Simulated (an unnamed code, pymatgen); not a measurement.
## Na3MnAs2: diffraction from a script

Wanted: positions, intensities and indices of the lines of Na3MnAs2. A made-up structure: cell and coordinates come from a PBE relaxation of a made-up starting structure.

Library: pymatgen 2026.9.24; kinematic powder X-ray diffraction, neutral independent atoms without anomalous dispersion, Lorentz-polarisation factor of an unpolarised beam without monochromator.

## Run 1: Cu Kα (mean) X-rays, λ = 1.54184 Å

sample.cif:

```cif
data_sample
_cell_length_a 4.65828
_cell_length_b 4.65828
_cell_length_c 6.66198
_cell_angle_alpha 90.0000
_cell_angle_beta 90.0000
_cell_angle_gamma 90.0000
_space_group_name_H-M_alt 'P-4m2'
_space_group_IT_number 115
loop_
_space_group_symop_operation_xyz
  'x,y,z'
  'y,-x,-z'
  '-x,-y,z'
  '-y,x,-z'
  '-x,y,z'
  '-y,-x,-z'
  'x,-y,z'
  'y,x,-z'
loop_
_atom_site_label
_atom_site_type_symbol
_atom_site_fract_x
_atom_site_fract_y
_atom_site_fract_z
_atom_site_occupancy
  As1 As 0.500000 0.000000 0.70978 1
  Mn1 Mn 0.000000 0.000000 0.500000 1
  Na1 Na 0.500000 0.500000 0.500000 1
  Na2 Na 0.000000 0.000000 0.000000 1
  Na3 Na 0.500000 0.500000 0.000000 1
```

Contents of run.py:

```python
from pymatgen.analysis.diffraction.xrd import XRDCalculator
from pymatgen.core import Structure

s = Structure.from_file("sample.cif")
print(s.composition.formula, "|", len(s), "sites | density %.3f g/cm^3" % s.density)
calc = XRDCalculator(wavelength="CuKa")
pat = calc.get_pattern(s, two_theta_range=(0, 45))
print("two_theta,d_spacing,intensity,reflections")
for tt, d, i, hkls in zip(pat.x, pat.d_hkls, pat.y, pat.hkls):
    if i < 0.1:
        continue
    print(f"{tt:.3f},{d:.4f},{i:.2f}," + " ".join("(" + " ".join(map(str, h["hkl"])) + ")x%d" % h["multiplicity"] for h in hkls))
```

```console
$ python run.py
```

```text
Na3 Mn1 As2 | 6 sites | density 3.144 g/cm^3
two_theta,d_spacing,intensity,reflections
13.290,6.6620,20.11,(0 0 1)x2
19.052,4.6583,3.67,(1 0 0)x4
23.301,3.8176,100.00,(1 0 1)x8
27.071,3.2939,0.83,(1 1 0)x4
30.269,2.9527,0.10,(1 1 1)x8
33.060,2.7095,11.39,(1 0 2)x8
38.435,2.3421,79.38,(1 1 2)x8
38.658,2.3291,44.95,(2 0 0)x4
40.627,2.2207,1.37,(0 0 3)x2
41.052,2.1986,4.60,(2 0 1)x8
43.438,2.0832,0.77,(2 1 0)x8
```

Run time: 1.7 s on 4 threads of Arm Neoverse V1, with other jobs on the host, peak memory 0.17 GiB.

11 lines are printed; the strongest is 101 at 23.30° (d = 3.818 Å).

**Reading.** The cell of run 1 is tetragonal, P-4m2. In the true structure no condition holds for general hkl: the lattice is primitive. The space group sets no further condition on zones or rows. Absences alone leave P4, P-4, P4/m, P422, P4mm, P-42m, P-4m2 and P4/mmm; intensities must choose among them.

[Logs are printed without paths, hosts, clocks, repeated set-up lines and the standing remarks that a program may print on its own settings, such as how far it seeks lower states.]

[A formula made up here can match a known compound.]
